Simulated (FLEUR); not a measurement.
# free-standing triangular Fe monolayer, spacing 2.52 A: parallel and opposed starts, part 2 of 2

Wanted: the moments of free-standing triangular Fe monolayer, spacing 2.52 A and the energy of each order that was tried.

FLEUR MaX-R8.1; LDA (VWN); all-electron FLAPW film, Dirac cores, scalar-relativistic bands.

So far. Step 2 (Run 1 (ferro +)): After 23 cycles the largest moment stands at 2.76 μB. Step 3 (Run 2 (antiferro q=(0,1/2,0) +-)): It lies 190 meV a seeded atom over the first start, and its largest moment is 2.61 μB against 2.76 μB.

## (4) Order 3, typed as no spin polarisation

Without spin polarisation no moment can form, so the difference from the other runs is what forming moments gains.

The k list default-1 (kpts.xml, not shown) is a Γ-centred 12×12×1 mesh.

Input file inp.xml:

```
<?xml version="1.0" encoding="UTF-8" standalone="no"?>
<fleurInput fleurInputVersion="0.39">
   <comment>
      Fe
   </comment>
   <calculationSetup>
      <cutoffs Kmax="3.63" Gmax="10.9" GmaxXC="10.9" numbands="0"/>
      <scfLoop itmax="120" minDistance="0.00002" maxIterBroyd="15" imix="Anderson" alpha="0.03" precondParam="0.0" spinf="2.0" sdNocoIR="T"/>
      <coreElectrons ctail="T" frcor="F" kcrel="0" coretail_lmax="0"/>
      <xcFunctional name="vwn" relativisticCorrections="F"/>
      <magnetism jspins="1"/>
      <soc l_soc="F" theta="0.0" phi="0.0" spav="F"/>
      <expertModes spex="0" secvar="F"/>
      <geometryOptimization l_f="F" forcealpha="1.0" forcemix="BFGS" epsdisp="0.00001" epsforce="0.00001"/>
      <ldaU l_linMix="F" mixParam="0.05" spinf="1.0"/>
   </calculationSetup>
   <cell>
      <bzIntegration valenceElectrons="16.0" mode="hist" fermiSmearingEnergy="0.00183747">
         <kPointListSelection listName="default-1"/>
         <xi:include xmlns:xi="http://www.w3.org/2001/XInclude" href="kpts.xml"> </xi:include>
      </bzIntegration>
      <xi:include xmlns:xi="http://www.w3.org/2001/XInclude" href="sym.xml"> </xi:include>
      <filmLattice scale="1.0" dVac="5.32" dTilda="7.82">
         <bravaisMatrixFilm>
            <row-1>    4.7621098148679719     0.0000000044408564</row-1>
            <row-2>   -2.3810549112701298     4.1241080730520672</row-2>
         </bravaisMatrixFilm>
         <vacuumEnergyParameters vacuum="1" spinUp="-.25" spinDown="-.25"/>
      </filmLattice>
   </cell>
   <atomSpecies>
      <species name="Iron (Fe)" element="Fe" atomicNumber="26">
         <mtSphere radius="2.26" gridPoints="747" logIncrement="0.016"/>
         <atomicCutoffs lmax="8" lnonsphr="6"/>
         <electronConfig flipSpins="F">
            <coreConfig>(1s1/2) (2s1/2) (2p1/2) (2p3/2)</coreConfig>
            <valenceConfig>(3s1/2) (3p1/2) (3p3/2) (4s1/2) (3d3/2) (3d5/2)</valenceConfig>
            <stateOccupation state="(3d3/2)" spinUp="1.200000" spinDown="1.200000"/>
            <stateOccupation state="(3d5/2)" spinUp="1.800000" spinDown="1.800000"/>
         </electronConfig>
         <energyParameters s="4" p="4" d="3" f="4"/>
         <lo type="SCLO" l="0" n="3" eDeriv="0"/>
         <lo type="SCLO" l="1" n="3" eDeriv="0"/>
      </species>
   </atomSpecies>
   <atomGroups>
      <atomGroup species="Iron (Fe)">
         <filmPos label="                   1">.0000000000 .0000000000 .0000000000</filmPos>
         <force calculate="T" relaxXYZ="TTT"/>
      </atomGroup>
   </atomGroups>
   <output dos="F" band="F" slice="F">
      <bandDOS minEnergy="-.5*Htr" maxEnergy="0.5*Htr" sigma="0.015" storeEVData="T"/>
      <plotting iplot="0" polar="F">
         <plot TwoD="T" vec1="  1.0  0.0  0.0" vec2="  0.0  1.0  0.0" vec3="  0.0  0.0  1.0" zero="  0.0  0.0 -0.5" file="plot"/>
      </plotting>
      <moessbauerParams electricFieldGradient="F" isomerShift="F" coreHyperfine="F" valenceHyperfine="F"/>
   </output>
</fleurInput>
```

Input file crystal.txt:

```
Fe
&input film=T cartesian=F /
2.51999998988  0.00000000235  0.00000000000
-1.25999999697  2.18238400759  0.00000000000
0.00000000000  0.00000000000  1.00000000000
1.8897261246
1.0 1.0 1.0

1
26 0.00000000000  0.00000000000  0.00000000000

&kpt div1=12 div2=12 div3=1 gamma=T /
```

The run is started by

```console
OMP_NUM_THREADS=1 inpgen -f crystal.txt > inpgen.log  # inp.xml is then edited as shown
OMP_NUM_THREADS=1 mpirun -n 2 fleur_MPI > fleur.log
```

What it wrote:

```text
[banner, memory and clock lines left out]
Welcome to FLEUR        (www.flapw.de)
      MaX-Release 8.1          (www.max-centre.eu)

 ========== k-point set info ==========
 Selected k-point list: default-1
 k-point list type: mesh
 0 x 0 x 0
 Number of k points: 20

 [... set-up left out ...]
 Iteration:     1   Distance:      13.46147624 me/bohr^3
 Iteration:     2   Distance:      11.81048337 me/bohr^3
 Iteration:     3   Distance:       7.93148715 me/bohr^3
 Iteration:     4   Distance:       8.36813394 me/bohr^3
 Iteration:     5   Distance:       8.00401298 me/bohr^3
[...]
<FermiEnergy value="-0.2108204933" units="Htr"/>
         [... left out ...]
         <totalEnergy value="    -1270.4858266632" units="Htr">
            <sumOfEigenvalues value="     -748.1000034074">
               <coreElectrons value="-726.4946768489"/>
               <valenceElectrons value="-21.6053265585"/>
            </sumOfEigenvalues>
         [... left out ...]
            <freeEnergy value="-1270.4880447738"/>
            <extrapolationTo0K value="-1270.4869357185"/>
         </totalEnergy>
         <densityConvergence units="me/bohr^3">
            <chargeDensity spin="1" distance="0.0000035560"/>
         </densityConvergence>
      </iteration>
```

Elapsed: 6.6 s, on 2 MPI ranks of Intel Xeon at 2.70GHz, shared host; peak memory 0.1 GiB.

This step gave:

- free energy: -34571.7409 eV
- program's band gap on this mesh (in a metal only a level spacing): 0 eV
- final state: non-magnetic (no spin polarisation)

It lies 768 meV a seeded atom over the first start.

## (5) Energies of the orders

Free energies are divided by the number of seeded atoms, so that cells of unlike size compare. Wavevectors q in the names are fractions of the primitive cell's reciprocal vectors.

Orders:

```
                   start        final state  typed order kept  energy over the lowest (meV a seeded atom)  largest sphere moment (μB)  net moment (μB a primitive cell)  mesh matched  CPU time (s)
                 ferro +      ferromagnetic               yes                                           0                       2.763                              2.84           yes         21.92
antiferro q=(0,1/2,0) +-  antiferromagnetic               yes                                       190.1                       2.612                                 0           yes         101.7
    no spin polarisation       non-magnetic                 -                                         768                           0                                 0           yes         12.54
```

## (6) What came out

```
lowest state found                 : ferromagnetic (typed ferro +)
largest site spin moment           : 2.76 μB
next finished state                : antiferromagnetic, 190 meV a seeded atom higher
energy gained by spin polarisation : 768 meV a seeded atom
```

What this shows: The lowest state found is ferromagnetic, reached from the start ferro +, with moments up to 2.76 μB. The next finished state costs 190 meV a seeded atom. Forming the largest moments gains far more than ordering them, so they should outlast the ordering temperature. This is the lowest of 3 finished starts, no proof of the ground state.

[Logs and program files are shortened in this print: banners, set-up blocks, solver, clock and traceback lines can be left out without a mark of their own.]

[Logs are printed without paths, hosts, clocks, repeated set-up lines and the standing remarks that a program may print on its own settings, such as how far it seeks lower states.]

[Hosts, paths, dates, database ids (printed as entryN), source tags and the programs' standing remarks are cut or masked in the printed files.]

[Where a cell is said to come from a database of computed structures, the database is the Materials Project.]
